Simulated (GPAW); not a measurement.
# YAs (honeycomb monolayer): G0W0 on several meshes in GPAW

How does the mesh move the gap of YAs (honeycomb monolayer)?

Program: GPAW 26.7.0. Level of theory: LDA and many-body steps on it, plane waves. Results are calculated unless marked as measured.

This is a report of a sequence of runs, with most program output left out.

## Step 1: Starting point

The cell holds 2 atoms: 1 Y and 1 As. Its edges and angles: a = 4.605 Å, b = 4.605 Å, c = 11.400 Å, α = 90.0°, β = 90.0°, γ = 120.0°. Vacuum lies along c.

Coordinates:

```xyz
2
Lattice="4.6046 0.0000 0.0000 -2.3023 3.9877 0.0000 0.0000 0.0000 11.4000" Properties=species:S:1:pos:R:3
Y     0.0000    2.6585    5.6303
As    2.3023    1.3292    5.7700
```

The structure was relaxed with LDA. The runs that relaxed it are not among those shown.

## Step 2: Empty states on the mesh, 6×6×1 mesh, 350 bands

This step: GPAW 26.7.0; DFT, LDA, plane waves, PAW.

The sums over transitions need many empty states on a uniform mesh; this step solves for them.

The input, run.py:

```python
import json
import numpy as np
from gpaw.mpi import world
from gpaw import GPAW

calc = GPAW('gs.gpw').fixed_density(kpts={'size': (6, 6, 1), 'gamma': True},
    parallel={'domain': 1, 'band': 1},
    txt='nscf.txt')
calc.diagonalize_full_hamiltonian(nbands=350)
calc.write('full.gpw', mode='all')
res = {}
kpts = calc.get_ibz_k_points()
res['kpts'] = kpts
res['eigenvalues'] = [calc.get_eigenvalues(kpt=k) for k in range(len(kpts))]
res['n_electrons'] = calc.get_number_of_electrons()

if world.rank == 0:
    with open('result.json', 'w') as f:
        json.dump(res, f, default=lambda x: x.tolist())
```

Started as:

```console
> mpirun -n 4 gpaw python run.py
```

Wall time 2.8 min (4 MPI ranks of Arm Neoverse V1, shared host); peak memory 6.6 GiB.

Numbers from this step:

```yaml
gap: 1.475 eV
k_of_the_valence_top: 0.5, 0.5, 0
k_of_the_conduction_bottom: 0, 0, 0
least_direct_gap: 1.869 eV
k_points_computed: 7
lowest_point_of_the_top_converged_band_above_the_valence_top: 78.6702 eV
```

On this mesh the gap is 1.475 eV.

## Step 3: 6×6×1

Now the one-shot GW correction: screening in the RPA, then the self-energy of the levels asked for.

This step: G0W0 on LDA, plane waves, PAW.

The input, run.py:

```python
import json
import numpy as np
from gpaw.mpi import world
from gpaw.response.g0w0 import G0W0

gw = G0W0('full.gpw',
    filename='gw',
    kpts=[0, 6],
    bands=(6, 10),
    ecut=48,
    nbands=158,
    truncation='2D',
    integrate_gamma='sphere',
    q0_correction=True,
    frequencies={'type': 'nonlinear', 'domega0': 0.15, 'omega2': 15.0},
    eta=0.1,
    nblocksmax=True)
gw.calculate()
res = {mode: {k: v for k, v in r.items() if k != 'sigma_eskwn'}
       for mode, r in gw.all_results.items()}

if world.rank == 0:
    with open('result.json', 'w') as f:
        json.dump(res, f, default=lambda x: x.tolist())
```

Started as:

```console
> mpirun -n 4 gpaw python run.py
```

Elapsed: 59 s, on 4 MPI ranks; peak memory 1.8 GiB; 3.9 min of CPU time.

This step gave:

* G0W0 gap on the points computed: 2.775 eV
* least direct G0W0 gap on the computed points: 3.589 eV
* Z at the valence top: 0.7308
* Z at the conduction bottom: 0.7531
* starting gap on the mesh: 1.475 eV
* k of the valence top: 0.5, 0.5, 0
* k of the conduction bottom: 0, 0, 0

The gap on the mesh goes from 1.47 eV to 2.77 eV, a correction of +1.30 eV.

## Step 4: Empty states on the mesh, 3×3×1 mesh, 168 bands

This step: DFT, LDA, plane waves, PAW.

The input, run.py:

```python
import json
import numpy as np
from gpaw.mpi import world
from gpaw import GPAW

calc = GPAW('gs.gpw').fixed_density(kpts={'size': (3, 3, 1), 'gamma': True},
    nbands=196,
    convergence={'bands': 168},
    txt='nscf.txt')
calc.write('full.gpw', mode='all')
res = {}
kpts = calc.get_ibz_k_points()
res['kpts'] = kpts
res['eigenvalues'] = [calc.get_eigenvalues(kpt=k) for k in range(len(kpts))]
res['n_electrons'] = calc.get_number_of_electrons()

if world.rank == 0:
    with open('result.json', 'w') as f:
        json.dump(res, f, default=lambda x: x.tolist())
```

Started as:

```console
> mpirun -n 4 gpaw python run.py
```

Elapsed: 26 s, on 4 MPI ranks; peak memory 0.76 GiB.

Numbers from this step:

| Property | Result |
| --- | --- |
| gap | 1.838 eV |
| k of the valence top | 0.3333, 0, 0 |
| k of the conduction bottom | 0, 0, 0 |
| least direct gap | 1.869 eV |
| k points computed | 3 |
| lowest point of the top converged band, above the valence top | 47.47 eV |

On this mesh the gap is 1.838 eV.

## Step 5: 3×3×1

This step: G0W0 on LDA, plane waves, PAW.

The input, run.py:

```python
import json
import numpy as np
from gpaw.mpi import world
from gpaw.response.g0w0 import G0W0

gw = G0W0('full.gpw',
    filename='gw',
    kpts=[0, 1],
    bands=(6, 10),
    ecut=48,
    nbands=158,
    truncation='2D',
    integrate_gamma='sphere',
    q0_correction=True,
    frequencies={'type': 'nonlinear', 'domega0': 0.15, 'omega2': 15.0},
    eta=0.1,
    nblocksmax=True)
gw.calculate()
res = {mode: {k: v for k, v in r.items() if k != 'sigma_eskwn'}
       for mode, r in gw.all_results.items()}

if world.rank == 0:
    with open('result.json', 'w') as f:
        json.dump(res, f, default=lambda x: x.tolist())
```

Started as:

```console
> mpirun -n 4 gpaw python run.py
```

Wall time 18 s (4 MPI ranks); peak memory 1.5 GiB.

Numbers from this step:

```
G0W0 gap on the points computed              : 3.286 eV
least direct G0W0 gap on the computed points : 3.758 eV
Z at the valence top                         : 0.7416
Z at the conduction bottom                   : 0.7604
starting gap on the mesh                     : 1.838 eV
k of the valence top                         : 0.3333, 0, 0
k of the conduction bottom                   : 0, 0, 0
```

Against G0W0 in GPAW (6×6×1 mesh, 158 bands, screening to 48 eV, full frequency, Hilbert transform), the gap moves by +0.511 eV.

## Step 6: The runs together

Times are wall times on 4 MPI ranks of Arm Neoverse V1, shared host, good to a factor of about two.

| run | mesh | bands | screening cutoff (eV) | DFT gap (eV) | gap on the mesh (eV) | direct (eV) | time |
| --- | --- | --- | --- | --- | --- | --- | --- |
| 6×6×1 | 6×6×1 | 158 | 48 | 1.475 | 2.775 | 3.589 | 59 s |
| 3×3×1 | 3×3×1 | 158 | 48 | 1.838 | 3.286 | 3.758 | 18 s |

## Step 7: Results

```
6×6×1        : 2.775 eV
3×3×1        : 3.286 eV
known limits : not at the basis limit; no spin-orbit coupling
```

What this shows: 3×3×1: +0.511 eV against 6×6×1, +0.364 eV of it in the start. Bands and cutoff are finite, so the gap is not at the basis limit. The miss can reach some tenths of an eV and take either sign; the mesh is an error of its own. These stock PAW sets were not made for GW; the filled d or f shell of As lies in the frozen core, which bears on start and correction. In the G0W0 runs levels were corrected at 2 k points alone, so a gap called «on the mesh» is the least over those, and an edge elsewhere would be missed. The many-body steps are scalar-relativistic: spin-orbit coupling is not in them.

[Paths, hosts, dates, memory and timing lines, banners, echoed tables and standing remarks are left out of the program output.]

[Logs are printed without paths, hosts, clocks, repeated set-up lines and the standing remarks that a program may print on its own settings, such as how far it seeks lower states.]

[Runs of the session that timed out or met a known fault of the program may be left out.]

[Hosts, paths, dates, database ids (printed as entryN), source tags and the programs' standing remarks are cut or masked in the printed files.]
